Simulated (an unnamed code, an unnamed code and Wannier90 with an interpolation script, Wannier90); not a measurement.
## GaSb (F-43m): what limits a Wannier interpolation of GW

Wanted: errors and cost of interpolated bands of GaSb (F-43m) under coarser or faulty settings.

Calculated with Wannier90 4.0.3; maximally localised Wannier functions from the overlaps of r2SCAN states (plane waves, PAW).

The database entry behind the starting cell differs from later determinations by our own check (about 0.4 % long), so it need not match the best structure at ambient conditions.

## 1. Starting point

The structure is cubic, space group F-43m (No. 216). Conventional cell: a = 6.118 Å, b = 6.118 Å, c = 6.118 Å, α = 90.00°, β = 90.00°, γ = 90.00°. Ga has 4 Sb at 2.65 Å nearest. Sb has 4 Ga at 2.65 Å nearest. Farther neighbours are not listed.

As a file:

```cif
data_structure
_symmetry_space_group_name_H-M 'F-43m'
_symmetry_Int_Tables_number 216
_cell_length_a 6.1180
_cell_length_b 6.1180
_cell_length_c 6.1180
_cell_angle_alpha 90.000
_cell_angle_beta 90.000
_cell_angle_gamma 90.000
_cell_volume 229.00
loop_
_atom_site_label
_atom_site_type_symbol
_atom_site_symmetry_multiplicity
_atom_site_Wyckoff_symbol
_atom_site_fract_x
_atom_site_fract_y
_atom_site_fract_z
_atom_site_occupancy
Ga1 Ga 4 a 0.00000 0.00000 0.00000 1
Sb1 Sb 4 c 0.25000 0.25000 0.25000 1
```

The cell and positions come from the Crystallography Open Database and are kept as given unless a step says otherwise. Spin-orbit coupling is left out unless a step names it.

## 2. Wannier model on 12×12×12, by Wannier90

Localised functions give a small Hamiltonian that interpolates between mesh points at no cost.

Contents of w.win:

```
num_iter = 1200
conv_tol = 1.0e-8
conv_window = 5
dis_num_iter = 4000
dis_conv_tol = 1.0e-8
dis_mix_ratio = 0.7
write_hr = true
use_ws_distance = false
num_print_cycles = 50
! dft wannier90 interface
! projections by site (counted from 0) and shell: 0 4S, 0 4P, 1 5P
! states of the run's bands (counted from 1): 1-24
num_bands = 24
num_wann  = 7
dis_win_min = 0.35
dis_win_max = 18.65
dis_froz_min = 0.35
dis_froz_max = 10.49
guiding_centres = true

begin unit_cell_cart
Ang
                      0.0                    3.059                    3.059
                    3.059                      0.0                    3.059
                    3.059                    3.059                      0.0
end unit_cell_cart

begin atoms_frac
Ga                       0.0                      0.0                      0.0
Sb                      0.75                     0.75                     0.75
end atoms_frac

mp_grid = 12 12 12

[... the mesh's points ...]
```

On the command line:

```console
$ OMP_NUM_THREADS=1 mpirun -n 8 wannier90.x w > wannier90.x.log
```

Numbers of over 12 decimals in the logs are rounded to 6 here.

What it wrote:

```text
TEM
                                    ------

                              Lattice Vectors (Ang)
                    a_1     0.000000   3.059000   3.059000
                    a_2     3.059000   0.000000   3.059000
                    a_3     3.059000   3.059000   0.000000

                   Unit Cell Volume:      57.24907  (Ang^3)

                        Reciprocal-Space Vectors (Ang^-1)
                    b_1    -1.027000   1.027000   1.027000
                    b_2     1.027000  -1.027000   1.027000
                    b_3     1.027000   1.027000  -1.027000

 *----------------------------------------------------------------------------*
 |   Site       Fractional Coordinate          Cartesian Coordinate (Ang)     |
 +----------------------------------------------------------------------------+
 | ga   1   0.00000   0.00000   0.00000   |    0.00000   0.00000   0.00000    |
 | sb   1   0.75000   0.75000   0.75000   |    4.58850   4.58850   4.58850    |
 *----------------------------------------------------------------------------*
                                ------------
                                K-POINT GRID
                                ------------

             Grid size = 12 x 12 x 12      Total points = 1728

 *---------------------------------- MAIN ------------------------------------*
 |  Number of Wannier Functions               :                 7             |
 |  Number of Objective Wannier Functions     :                 7             |
 |  Number of input Bloch states              :                24             |
 |  Output verbosity (1=low, 5=high)          :                 1             |
 |  Timing Level (1=low, 5=high)              :                 1             |
 |  Optimisation (0=memory, 3=speed)          :                 3             |
 |  Length Unit                               :               Ang             |
 |  Post-processing setup (write *.nnkp)      :                 F             |
 |  Using Gamma-only branch of algorithms     :                 F             |
 *----------------------------------------------------------------------------*
 *------------------------------- WANNIERISE ---------------------------------*
 |  Total number of iterations                :              1200             |
 |  Number of CG steps before reset           :                 5             |
 |  Trial step length for line search         :             2.000             |
 |  Convergence tolerence                     :         0.100E-07             |
 |  Convergence window                        :                 5             |
 |  Iterations between writing output         :                50             |
 |  Iterations between backing up to disk     :               100             |
 |  Write r^2_nm to file                      :                 F             |
[...]
+--------------------------------------------------------------------+<-- CONV

 ------------------------------------------------------------------------------
 Initial State
  WF centre and spread    1  (  0.000000, -0.000000, -0.000000 )     4.29970033
  WF centre and spread    2  (  0.000000, -0.000000, -0.000000 )     4.62878560
  WF centre and spread    3  (  0.000000, -0.000000, -0.000000 )     4.62878560
[...]
Sum of centres and spreads ( 13.765500, 13.765500, 13.765500 )    29.99891189

      0     0.300E+02     0.0000000000       29.9989118914       1.48  <-- CONV
        O_D=      0.2485179 O_OD=      6.6438423 O_TOT=     29.9989119 <-- SPRD
 ------------------------------------------------------------------------------
 Cycle:      1
[...]
Sum of centres and spreads ( 13.765500, 13.765500, 13.765500 )    29.34863352

      1    -0.650E+00     0.3258575313       29.3486335218       1.50  <-- CONV
        O_D=      0.1684032 O_OD=      6.0736787 O_TOT=     29.3486335 <-- SPRD
 Delta: O_D= -0.8011473E-01 O_OD= -0.5701636E+00 O_TOT= -0.6502784E+00 <-- DLTA
 ------------------------------------------------------------------------------
 Cycle:     50
[...]
Sum of centres and spreads ( 13.765500, 13.765500, 13.765500 )    28.67899992

     50    -0.670E-07     0.0001432062       28.6789999198       2.38  <-- CONV
        O_D=      0.1652649 O_OD=      5.4071833 O_TOT=     28.6789999 <-- SPRD
 Delta: O_D=  0.6023662E-06 O_OD= -0.6693335E-06 O_TOT= -0.6696730E-07 <-- DLTA
 ------------------------------------------------------------------------------

             <<<     Delta < 1.000E-08  over  5 iterations     >>>
             <<< Wannierisation convergence criteria satisfied >>>

 Final State
[...]
WF centre and spread    6  (  4.588500,  4.588500,  4.588500 )     3.64195210
  WF centre and spread    7  (  4.588500,  4.588500,  4.588500 )     3.64195210
  Sum of centres and spreads ( 13.765500, 13.765500, 13.765500 )    28.67899953

         Spreads (Ang^2)       Omega I      =    23.106551667
        ================       Omega D      =     0.165291365
                               Omega OD     =     5.407156498
    Final Spread (Ang^2)       Omega Total  =    28.678999529
 ------------------------------------------------------------------------------

 Writing checkpoint file w.chk... done

 *---------------------------------------------------------------------------*
 |                               PLOTTING                                    |
 *---------------------------------------------------------------------------*

 All done: wannier90 exiting
```

This step gave:

```yaml
gauge_invariant_spread: 23.11 Å²
diagonal_spread: 0.1653 Å²
off_diagonal_spread: 5.407 Å²
total_spread: 28.68 Å²
disentanglement_steps: 153
r_m_s_interpolation_error: 0.002044 eV
r_m_s_error_near_the_gap: 0.002769 eV
```

Near the gap the model misses directly solved bands by 2.8 meV r.m.s. and by 11 meV at most in the window tested. This tests the starting bands, not the corrections carried with them.

## 3. Wannier model on 12×12×12, by the program's own minimiser

This step: maximally localised Wannier functions, r2SCAN, plane waves, PAW.

Contents of input.yaml:

```yaml
crystal:
  lattice:
    - [0.0, 3.059, 3.059]
    - [3.059, 0.0, 3.059]
    - [3.059, 3.059, 0.0]
  atoms:
    - { symbol: Ga, position: [0.0, 0.0, 0.0] }
    - { symbol: Sb, position: [0.75, 0.75, 0.75] }
kpoints:
  mp_grid: { grid: [6, 6, 6] }
hamiltonian:
  xc: r2scan
scf:
  occupations: { method: fixed }
  n_extra_bands: 30
output:
  wannier:
    kmesh: [12, 12, 12]
    projections:
      - { species: Ga, l: s, shell: 4 }
      - { species: Ga, l: p, shell: 4 }
      - { species: Sb, l: p, shell: 5 }
    minimise: true
    write_hr: true
    seedname: w
    conv_tol: 1.0e-06
    max_iter: 20000
    stability_check: false
    disentanglement:
      window: [0.35, 18.65]
      frozen_window: [0.35, 10.49]
      conv_tol: 1.0e-08
```

On the command line:

```console
$ dft run input.yaml --threads 12 --pin off --max-ram 22118MiB --backend cpu --events-out ev --progress --plain --runs-dir out
```

What it wrote:

```text
scf.n_extra_bands = 30 over 14 filled bands (N_el = 28.0): the run solves 44 bands
Engine: dft, aarch64-unknown-linux-gnu
Pseudopotentials: kind: paw
Pseudopotential: Ga, paw, valence charge 13, recommended cutoff 500 eV (meta_gga), Ga.paw
Pseudopotential: Sb, paw, valence charge 15, recommended cutoff 500 eV (meta_gga), Sb.paw
Functional definition: r2SCAN
  parameter k0 = 0.174
  parameter k1 = 0.065
  parameter a1 = 4.9479
  exchange = r2scan_x(k0 = k0, k1 = k1, a1 = a1)
  correlation = r2scan_c
Crystal: 2 atoms, lattice volume = 57.249 Å³
Basis set: ecut = 500 eV, 1459 PW (Γ), exchange–correlation on 128×128×128 points (64 copies of the dense FFT grid, shifted against one another)
Bands: 44, of which v1, the nominal top of the filled ones, is band 14 counted from 1 (13 counted from 0)
Symmetry: 24 space group operations
Space group: F-43m (ITA 216), of the structure as read, at distance tolerance 3.9e-5 Å
k-points: 16 of 216 (time reversal used)
Non-local potential: Ga, projectors of the file, l = 0: 2, l = 1: 2, l = 2: 3, l = 3: 1
Non-local potential: Sb, projectors of the file, l = 0: 2, l = 1: 2, l = 2: 2, l = 3: 2
PAW form: soft (Blöchl's): semilocal exchange-correlation on the pseudo side does not see the compensation charge
PAW frozen core: Ga, regenerated for the run's functional (the file was generated under x = pbe(κ = 0.804, μ = 0.219515), c = pbe(β = 0.066725))
PAW frozen core: Sb, regenerated for the run's functional (the file was generated under x = pbe(κ = 0.804, μ = 0.219515), c = pbe(β = 0.066725))
PAW one-centre angular grid: Ga, 590 points (default); XC on 160 Gauss nodes
[...]
NSCF: frozen V_eff on 75 k-points
the Wannier pass solved 75 of the 1728 points of its mesh, and has the states at the others by symmetry: states obtained by the crystal's operations at points that were solved too leave a residual of 4.30e-13 eV (read by the count's bands and the next), within 5.56e-6 eV
SCF converged after 6 iterations
Free energy (F): -10289.838654 eV
Harris-Foulkes:  -10289.838654 eV  (|F-HF|=1.08e-8)
Internal energy: -10289.838654 eV  (E = F + TS)
E sigma→0 (E₀):  -10289.838654 eV
Fermi energy:    7.525522 eV
--- Per-component energies (eV) ---
  E_band       = -279.471971
  E_kinetic    = 321.618417
  E_local      = -3917.235840  (includes V_loc(G=0)·N_el)
  E_nonlocal   = 790.386728
  E_hartree    = 1805.459982
  E_xc         = -189.298183
  E_vxc        = -161.714028  (∫ρ·V_xc dr)
  E_paw        = -6606.703541  (= ΣΔE_a)
  E_vpaw       = -933.499811  (= ΣTr[D̂ρ^β])
  E_aug_tail   = -0.000045  (compensation charges beyond the density's cutoff)
  E_vtau       = 10.054213  (kinetic-family band-sum trace: ∫τ·v_τ [+ j·A + Jᵃ·Aᵃ] dr)
  E_ewald      = -2493.919138
  E_core_change = -0.147033  (= ΣΔE_core)
  E_smearing   = -0.000000  (= −TS)
  E_closure    = 0.000000  (closes the sum)
  Σ components = -10289.838654   (vs F -10289.838654, Δ=0.00e0)
--- Band table (eV; the first three rows and the last of 16) ---
  k-point 0: bands = [... 10 lower, -4.3992, 7.5255, 7.5255, 7.5255, 7.9907, 10.5156, 10.5156, 10.5156, ... 26 higher]
  k-point 1: bands = [... 10 lower, -4.1012, 4.8308, 7.1055, 7.1055, 8.8404, 11.0859, 11.0859, 11.8480, ... 26 higher]
  k-point 2: bands = [... 10 lower, -3.3057, 2.2163, 6.5343, 6.5343, 8.4139, 11.5670, 11.5670, 14.4463, ... 26 higher]
  k-point 15: bands = [... 10 lower, -1.7586, 0.5995, 4.2211, 4.4003, 10.3665, 10.6466, 14.0411, 14.1028, ... 26 higher]
Wannier search: line search 1 of at most 20000: gauge-dependent spread (as the search counts it) 6.2408161 Å², largest recent change 6.5e-1 Å² against conv_tol 1.0e-6 Å², 0 stops escaped
```

Run time: 13 s. Hardware: 12 threads; peak memory 2.3 GiB.

This step gave:

```yaml
gauge_invariant_spread: 23.11 Å²
diagonal_spread: 0.1645 Å²
off_diagonal_spread: 5.407 Å²
total_spread: 28.68 Å²
least_projectability: 0.07161
localisation_steps: 43
disentanglement_steps: 285
r_m_s_interpolation_error: 0.002047 eV
r_m_s_error_near_the_gap: 0.002775 eV
```

Near the gap the model misses directly solved bands by 2.8 meV r.m.s. and by 11 meV at most in the window tested. This tests the starting bands, not the corrections carried with them.

Frozen up to 2.97 eV; above it the model need not follow the bands. Electronic bands along the path, in eV, zero at the valence-band top; v1 is the highest filled band, c1 the lowest empty one:

| point | v3 | v2 | v1 | c1 | c2 | c3 | c4 |
| --- | --- | --- | --- | --- | --- | --- | --- |
| Γ | 0.00 | 0.00 | 0.00 | 0.47 | 3.00 | 3.00 | 3.00 |
| halfway | -4.10 | -1.74 | -1.74 | 1.47 | 3.06 | 5.88 | 5.88 |
| X | -7.03 | -2.69 | -2.69 | 1.13 | 1.49 | 9.31 | 9.31 |
| halfway | -6.99 | -3.16 | -2.59 | 1.37 | 2.25 | 8.46 | 8.56 |
| U | -6.84 | -3.74 | -2.29 | 1.65 | 4.32 | 7.20 | 7.28 |
| jump to K | -6.84 | -3.74 | -2.29 | 1.65 | 4.32 | 7.20 | 7.28 |
| halfway | -4.54 | -2.46 | -0.74 | 2.24 | 4.06 | 4.75 | 5.24 |
| Γ | 0.00 | 0.00 | 0.00 | 0.47 | 3.00 | 3.00 | 3.00 |
| halfway | -4.09 | -0.73 | -0.73 | 1.10 | 3.94 | 3.94 | 6.01 |
| L | -6.57 | -1.21 | -1.21 | 0.70 | 4.31 | 4.31 | 7.11 |
| halfway | -6.54 | -3.19 | -1.97 | 2.60 | 3.79 | 5.85 | 6.95 |
| W | -6.89 | -3.47 | -3.25 | 4.03 | 4.73 | 4.82 | 5.40 |
| halfway | -6.96 | -3.12 | -2.99 | 2.17 | 2.46 | 7.66 | 7.83 |
| X | -7.03 | -2.69 | -2.69 | 1.13 | 1.49 | 9.31 | 9.31 |

The same for Kohn-Sham, solved directly:

| point | v3 | v2 | v1 | c1 | c2 | c3 | c4 |
| --- | --- | --- | --- | --- | --- | --- | --- |
| Γ | 0.00 | 0.00 | 0.00 | 0.47 | 2.99 | 2.99 | 2.99 |
| X | -7.03 | -2.69 | -2.69 | 1.13 | 1.49 | 9.31 | 9.31 |
| U | -6.84 | -3.74 | -2.29 | 1.65 | 4.21 | 7.11 | 7.27 |
| K | -6.84 | -3.74 | -2.29 | 1.65 | 4.21 | 7.11 | 7.27 |
| Γ | 0.00 | 0.00 | 0.00 | 0.47 | 2.99 | 2.99 | 2.99 |
| L | -6.57 | -1.21 | -1.21 | 0.70 | 4.03 | 4.03 | 6.94 |
| W | -6.89 | -3.47 | -3.25 | 4.03 | 4.63 | 4.82 | 5.11 |
| X | -7.03 | -2.69 | -2.69 | 1.13 | 1.49 | 9.31 | 9.31 |

The first set of electronic bands as a text plot (rows in eV, shown from -7.0 to 3.0 only):

```
    2.8 |++++   +       +             ++              ++    ++
    2.4 |        +     +     ++++                    +       +
    2.0 |  ++     ++       ++    +++                +         +
    1.5 |    +++    +++++++         +     +        +           ++
    1.1 | +     +++++++              +  ++ +++                 ++
    0.7 |                                     +++++
    0.3 |+                            ++
   -0.1 |**                       ********
   -0.6 | **                    **  *   * ***
   -1.0 |   *                  *     *       ***
   -1.4 |  * **              **   **     *      *****
   -1.8 |      *            *    *  *              * **
   -2.2 |   *   **       ***              *         *  *
   -2.6 |         *******       * **                 *  *      **
   -3.1 |              *       *                      *  ******
   -3.5 |    **         **   **            *           ******
   -3.9 |      *          ***    *          *
   -4.3 |
   -4.7 |       *               *            *
   -5.1 |                      *
   -5.6 |        *                            *
   -6.0 |                    **                *
   -6.4 |         **        *                   ********
   -6.8 |           ********                            *********
         Γ           X  U|K            Γ         L        W     X
```

(Part 1 of 3 ends here.)

[Paths, hosts, dates, memory and timing lines, banners, echoed tables and standing remarks are left out of the program output.]

[Logs are printed without paths, hosts, clocks, repeated set-up lines and the standing remarks that a program may print on its own settings, such as how far it seeks lower states.]

[Runs of the session that timed out or met a known fault of the program may be left out.]

[Hosts, paths, dates, database ids (printed as entryN), source tags and the programs' standing remarks are cut or masked in the printed files.]
